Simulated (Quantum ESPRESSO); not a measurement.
# antimonene, 1 layer, rectangular cell: a series in strain along the second axis, part 2 of 7

What law, if any, do the results for antimonene, 1 layer, rectangular cell follow against strain along the second axis?

Quantum ESPRESSO 7.5; plane-wave DFT, PBE, GBRV ultrasoft pseudopotentials.

So far. Step 2 (Variable-cell relaxation of the reference):  The last row is no step: it is a fresh SCF in the final cell with a new plane-wave basis, +0 meV from the row before.

**3. Relaxing the ions, -4 %**

The input, m0.relax.in:

```
&control
  prefix = 'm0.relax'
  outdir = './out'
  pseudo_dir = './pseudo'
  nstep = 40
  forc_conv_thr = 0.0003
  calculation = 'relax'
  tstress = .true.
/
&system
  ibrav = 0
  nat = 4
  ntyp = 1
  ecutwfc = 50
  ecutrho = 250
  occupations = 'smearing'
  smearing = 'fd'
  degauss = 0.002
/
&electrons
  conv_thr = 1e-09
  mixing_beta = 0.4
  electron_maxstep = 120
  mixing_mode = 'plain'
/
&ions
/
ATOMIC_SPECIES
  Sb  121.7600  sb_pbe_v1.4.uspp.F.UPF
CELL_PARAMETERS angstrom
  4.11872139900000 0.00000000000000 0.00000000000000
  0.00000000000000 6.84758370048000 0.00000000000000
  0.00000000000000 0.00000000000000 16.65000000000000
ATOMIC_POSITIONS crystal
  Sb  0.500000000000 0.166642869700 0.450828835200
  Sb  0.000000000000 0.666640176400 0.450828367900
  Sb  0.000000000000 0.333359823600 0.549171632100
  Sb  0.500000000000 0.833357130300 0.549171164800
K_POINTS automatic
  8 4 1 0 0 0
```

Launch:

```sh
OMP_NUM_THREADS=1 mpirun -n 4 pw.x -nk 2 -in m0.relax.in > m0.relax.out
```

The program printed:

```text
[banner, memory and clock lines left out]
Program PWSCF v.7.5 starts
[citation notice left out]

[...]
Message from routine setup:
[...]
bravais-lattice index     =            0
     lattice parameter (alat)  =       7.7833  a.u.
     unit-cell volume          =    3168.9151 (a.u.)^3
     number of atoms/cell      =            4
     number of atomic types    =            1
     number of electrons       =        60.00
     number of Kohn-Sham states=           36
     kinetic-energy cutoff     =      50.0000  Ry
     charge density cutoff     =     250.0000  Ry
     scf convergence threshold =      1.0E-09
     mixing beta               =       0.4000
     number of iterations used =            8  plain     mixing
     energy convergence thresh.=      1.0E-04
     force convergence thresh. =      3.0E-04
     Exchange-correlation=  SLA  PW   PBX  PBC
                           (   1   4   3   4   0   0   0)
     nstep                     =           40

[...]
PseudoPot. # 1 for Sb read from file:
     ./pseudo/sb_pbe_v1.4.uspp.F.UPF
     Pseudo is Ultrasoft + core correction, Zval = 15.0
     Generated by new atomic code, or converted to UPF format
     Using radial grid of  891 points,  6 beta functions with:
                l(1) =   0
                l(2) =   0
                l(3) =   1
                l(4) =   1
                l(5) =   2
                l(6) =   2
     Q(r) pseudized with  8 coefficients,  rinner =    1.350   1.350   1.350
                                                       1.350   1.350

     atomic species   valence    mass     pseudopotential
     Sb               15.00   121.76000     Sb( 1.00)

      4 Sym. Ops., with inversion, found

[...]
number of k points=    15  Fermi-Dirac smearing, width (Ry)=  0.0020
[...]
Dense  grid:   211541 G-vectors     FFT dimensions: (  40,  72, 160)

     Smooth grid:   151305 G-vectors     FFT dimensions: (  36,  60, 144)

     Check: negative core charge=   -0.000004

     Initial potential from superposition of free atoms

     starting charge      55.9999, renormalised to      60.0000

     negative rho (up, down):  4.669E-04 0.000E+00
     Starting wfcs are   36 randomized atomic wfcs

     per-process dynamical memory:   113.7 Mb

     Self-consistent Calculation

     iteration #  1     ecut=    50.00 Ry     beta= 0.40
     Davidson diagonalization with overlap
     ethr =  1.00E-02,  avg # of iterations =  6.5

     negative rho (up, down):  4.126E-05 0.000E+00

     total energy              =    -739.20745572 Ry
     estimated scf accuracy    <       4.43221775 Ry

     iteration #  2     ecut=    50.00 Ry     beta= 0.40
[...]
negative rho (up, down):  1.482E-05 0.000E+00

[...]
total energy              =    -739.73452820 Ry
     estimated scf accuracy    <       0.24589743 Ry

     iteration #  3     ecut=    50.00 Ry     beta= 0.40
[...]
negative rho (up, down):  4.661E-05 0.000E+00

[...]
total energy              =    -739.77921455 Ry
     estimated scf accuracy    <       0.01381808 Ry

     iteration #  4     ecut=    50.00 Ry     beta= 0.40
[...]
negative rho (up, down):  1.228E-04 0.000E+00

[...]
total energy              =    -739.77990000 Ry
     estimated scf accuracy    <       0.00214663 Ry

     iteration #  5     ecut=    50.00 Ry     beta= 0.40
[...]
negative rho (up, down):  9.604E-05 0.000E+00

[...]
total energy              =    -739.78001620 Ry
     estimated scf accuracy    <       0.00004774 Ry

     iteration #  6     ecut=    50.00 Ry     beta= 0.40
[...]
negative rho (up, down):  9.238E-05 0.000E+00

[...]
total energy              =    -739.78003343 Ry
     estimated scf accuracy    <       0.00000547 Ry

     iteration #  7     ecut=    50.00 Ry     beta= 0.40
[...]
negative rho (up, down):  9.437E-05 0.000E+00

[...]
total energy              =    -739.78003416 Ry
     estimated scf accuracy    <       0.00000050 Ry

     iteration #  8     ecut=    50.00 Ry     beta= 0.40
[...]
negative rho (up, down):  9.666E-05 0.000E+00

[...]
total energy              =    -739.78003426 Ry
     estimated scf accuracy    <       0.00000002 Ry

     iteration #  9     ecut=    50.00 Ry     beta= 0.40
[...]
negative rho (up, down):  9.863E-05 0.000E+00

[...]
total energy              =    -739.78003428 Ry
     estimated scf accuracy    <          2.3E-09 Ry

     iteration # 10     ecut=    50.00 Ry     beta= 0.40
[...]
negative rho (up, down):  1.024E-04 0.000E+00

[...]
End of self-consistent calculation

          k = 0.0000 0.0000 0.0000 ( 18863 PWs)   bands (ev):

   -29.7392 -29.7238 -29.7128 -29.6628 -29.6527 -29.6453 -29.6287 -29.6067
   -29.5881 -29.5817 -29.5761 -29.5403 -29.5343 -29.5327 -29.5256 -29.5027
   -29.4913 -29.4538 -29.4497 -29.4309 -12.6705 -10.4137  -9.0134  -7.5038
    -4.1635  -2.9282  -2.6541  -1.8586  -1.1012  -0.9006   0.3631   0.6681
     1.3539   1.6643   2.0640   2.3379

          k = 0.0000 0.1504 0.0000 ( 18943 PWs)   bands (ev):

   -29.7304 -29.7223 -29.7144 -29.6756 -29.6467 -29.6443 -29.6386 -29.6077
   -29.6041 -29.5836 -29.5587 -29.5397 -29.5328 -29.5296 -29.5159 -29.4966
   -29.4937 -29.4531 -29.4502 -29.4414 -12.4846 -11.0965  -8.2691  -7.4706
    -4.2956  -2.7468  -2.2679  -2.1823  -1.7524  -1.5260   0.0993   0.9152
     1.7781   2.0395   2.2477   2.3913

[...]
the Fermi energy is    -0.4129 ev

!    total energy              =    -739.78003429 Ry
     estimated scf accuracy    <          3.3E-10 Ry
     smearing contrib. (-TS)   =      -0.00000000 Ry
     internal energy E=F+TS    =    -739.78003429 Ry

     The total energy is F=E-TS. E is the sum of the following terms:
     one-electron contribution =   -1848.89868382 Ry
     hartree contribution      =     934.75123068 Ry
     xc contribution           =    -176.11310521 Ry
     ewald contribution        =     350.48052405 Ry

     convergence has been achieved in  10 iterations

     negative rho (up, down):  1.024E-04 0.000E+00

     Forces acting on atoms (cartesian axes, Ry/au):

     atom    1 type  1   force =     0.00000000    0.00766240   -0.01146936
     atom    2 type  1   force =     0.00000000    0.00765140   -0.01147262
     atom    3 type  1   force =     0.00000000   -0.00765140    0.01147262
     atom    4 type  1   force =     0.00000000   -0.00766240    0.01146936

     Total force =     0.027583     Total SCF correction =     0.000095

     Computing stress (Cartesian axis) and pressure

     negative rho (up, down):  1.024E-04 0.000E+00
          total   stress  (Ry/bohr**3)                   (kbar)     P=        5.48
   0.00001688   0.00000000   0.00000000            2.48        0.00        0.00
   0.00000000   0.00007493  -0.00001503            0.00       11.02       -2.21
   0.00000000  -0.00001503   0.00001988            0.00       -2.21        2.92

     BFGS Geometry Optimization
     Energy error            =      7.6E-04 Ry
     Gradient error          =      1.1E-02 Ry/Bohr

     number of scf cycles    =   1
     number of bfgs steps    =   0

     energy             new  =    -739.7800342936 Ry

     new trust radius        =       0.0137934255 bohr
     new conv_thr            =       0.0000000010 Ry

ATOMIC_POSITIONS (crystal)
Sb               0.5000000000        0.1672350154        0.4504643112
Sb               0.0000000000        0.6672314724        0.4504637405
Sb               0.0000000000        0.3327685276        0.5495362595
Sb               0.5000000000        0.8327649846        0.5495356888

[...]
NEW-OLD atomic charge density approx. for the potential

     Check: negative core charge=   -0.000004

     negative rho (up, down):  1.110E-04 0.000E+00

     per-process dynamical memory:   123.4 Mb

[...]
!    total energy              =    -739.78064964 Ry
[...]
Total force =     0.017177     Total SCF correction =     0.000031
[...]
number of bfgs steps    =   1
[...]
energy             new  =    -739.7806496356 Ry
[...]
new trust radius        =       0.0151727680 bohr
[...]
!    total energy              =    -739.78100431 Ry
[...]
Total force =     0.006569     Total SCF correction =     0.000028
[...]
number of bfgs steps    =   2
[...]
energy             new  =    -739.7810043090 Ry
[...]
new trust radius        =       0.0091713711 bohr
[...]
!    total energy              =    -739.78106840 Ry
[...]
Total force =     0.002136     Total SCF correction =     0.000019
[...]
number of bfgs steps    =   3
[...]
energy             new  =    -739.7810683969 Ry
[...]
new trust radius        =       0.0014890956 bohr
[...]
!    total energy              =    -739.78107283 Ry
[...]
Total force =     0.001563     Total SCF correction =     0.000006
[...]
number of bfgs steps    =   4
[...]
energy             new  =    -739.7810728272 Ry
[...]
new trust radius        =       0.0016380052 bohr
[...]
!    total energy              =    -739.78107623 Ry
[...]
Total force =     0.000709     Total SCF correction =     0.000004
[...]
number of bfgs steps    =   5
[...]
energy             new  =    -739.7810762319 Ry
[...]
new trust radius        =       0.0011363857 bohr
[...]
Self-consistent Calculation

     iteration #  1     ecut=    50.00 Ry     beta= 0.40
     Davidson diagonalization with overlap
     ethr =  1.00E-06,  avg # of iterations =  2.0

     Threshold (ethr) on eigenvalues was too large:
     Diagonalizing with lowered threshold

     Davidson diagonalization with overlap
     ethr =  1.73E-10,  avg # of iterations =  5.0

     negative rho (up, down):  1.020E-04 0.000E+00

     total energy              =    -739.78107700 Ry
     estimated scf accuracy    <       0.00000007 Ry

[...]
iteration #  5     ecut=    50.00 Ry     beta= 0.40
[...]
negative rho (up, down):  1.019E-04 0.000E+00

[...]
End of self-consistent calculation

          k = 0.0000 0.0000 0.0000 ( 18863 PWs)   bands (ev):

   -29.6950 -29.6903 -29.6803 -29.6250 -29.6188 -29.6120 -29.5923 -29.5769
   -29.5565 -29.5539 -29.5516 -29.5174 -29.5087 -29.5050 -29.5032 -29.4782
   -29.4678 -29.4261 -29.4229 -29.4150 -12.5594 -10.3826  -8.8503  -7.5432
    -4.1801  -2.8360  -2.6097  -1.8938  -1.0609  -0.7384   0.3996   0.7464
     1.2301   1.7792   2.0124   2.3012

          k = 0.0000 0.1504 0.0000 ( 18943 PWs)   bands (ev):

   -29.6889 -29.6867 -29.6818 -29.6349 -29.6132 -29.6115 -29.6065 -29.5769
   -29.5739 -29.5521 -29.5333 -29.5168 -29.5068 -29.5055 -29.4901 -29.4745
   -29.4698 -29.4255 -29.4248 -29.4233 -12.3758 -11.0187  -8.1793  -7.5037
    -4.2638  -2.6574  -2.1632  -2.1177  -1.7898  -1.4661   0.0922   0.9388
     1.7112   2.1114   2.2242   2.3623

[...]
the Fermi energy is    -0.3362 ev

!    total energy              =    -739.78107701 Ry
     estimated scf accuracy    <          7.6E-12 Ry
     smearing contrib. (-TS)   =      -0.00000000 Ry
     internal energy E=F+TS    =    -739.78107701 Ry

     The total energy is F=E-TS. E is the sum of the following terms:
     one-electron contribution =   -1840.50160150 Ry
     hartree contribution      =     930.61669626 Ry
     xc contribution           =    -176.08438363 Ry
     ewald contribution        =     346.18821187 Ry

     convergence has been achieved in   5 iterations

     negative rho (up, down):  1.019E-04 0.000E+00

     Forces acting on atoms (cartesian axes, Ry/au):

     atom    1 type  1   force =     0.00000000   -0.00001176    0.00002088
     atom    2 type  1   force =     0.00000000   -0.00001544    0.00002128
     atom    3 type  1   force =     0.00000000    0.00001544   -0.00002128
     atom    4 type  1   force =     0.00000000    0.00001176   -0.00002088

     Total force =     0.000050     Total SCF correction =     0.000012
     SCF correction compared to forces is large: reduce conv_thr to get better values

     Computing stress (Cartesian axis) and pressure

     negative rho (up, down):  1.019E-04 0.000E+00
          total   stress  (Ry/bohr**3)                   (kbar)     P=        3.31
   0.00001258   0.00000000   0.00000000            1.85        0.00        0.00
   0.00000000   0.00005754  -0.00000005            0.00        8.46       -0.01
   0.00000000  -0.00000005  -0.00000253            0.00       -0.01       -0.37

     Energy error            =      7.7E-07 Ry
     Gradient error          =      2.1E-05 Ry/Bohr

     bfgs converged in   7 scf cycles and   6 bfgs steps
     (criteria: energy <  1.0E-04 Ry, force <  3.0E-04 Ry/Bohr)

     End of BFGS Geometry Optimization

     Final energy             =    -739.7810770068 Ry

     File ./out/m0.relax.bfgs deleted, as requested
Begin final coordinates

ATOMIC_POSITIONS (crystal)
Sb               0.5000000000        0.1687718225        0.4499379529
Sb               0.0000000000        0.6687701050        0.4499369459
Sb               0.0000000000        0.3312298950        0.5500630541
Sb               0.5000000000        0.8312281775        0.5500620471
End final coordinates

[...]
```

It took 5 min on 4 MPI ranks of Arm Neoverse V1, shared host; peak memory 1.1 GiB; 20 min of CPU time.

The steps of the relaxation:

| step | energy less that of the first step (eV) | largest force (eV/Å) |
| --- | --- | --- |
| 1 | 0.0000 | 0.3546 |
| 2 | -0.0084 | 0.2209 |
| 3 | -0.0132 | 0.0845 |
| 4 | -0.0141 | 0.0275 |
| 5 | -0.0141 | 0.0201 |
| 6 | -0.0142 | 0.0091 |
| 7 | -0.0142 | 0.0007 |

The atoms that moved most (Å):

| atom | dx | dy | dz | length |
| --- | --- | --- | --- | --- |
| Sb3 | 0.000 | -0.015 | 0.015 | 0.021 |
| Sb2 | 0.000 | 0.015 | -0.015 | 0.021 |
| Sb1 | 0.000 | 0.015 | -0.015 | 0.021 |
| Sb4 | 0.000 | -0.015 | 0.015 | 0.021 |

Final coordinates:

```xyz
4
Lattice="4.1187 0.0000 0.0000 0.0000 6.8476 0.0000 0.0000 0.0000 16.6500" Properties=species:S:1:pos:R:3
Sb    2.0594    1.1557    7.4915
Sb    0.0000    4.5795    7.4915
Sb    0.0000    2.2681    9.1585
Sb    2.0594    5.6919    9.1585
```

The relaxation lowers the energy by 4 meV an atom.

Read from the output:

| Item | Value |
| --- | --- |
| free energy | -10065.2343 eV |
| Fermi energy | -0.3362 eV |

(Part 2 of 7 ends here.)

[Logs are printed without paths, hosts, clocks, repeated set-up lines and the standing remarks that a program may print on its own settings, such as how far it seeks lower states.]

[Hosts, paths, dates, database ids (printed as entryN), source tags and the programs' standing remarks are cut or masked in the printed files.]

[Maps of the electrostatic potential energy from the unnamed code leave out the sawtooth potential of an applied field or a dipole correction, so their vacuum need not be flat; planar profiles and work functions include it.]
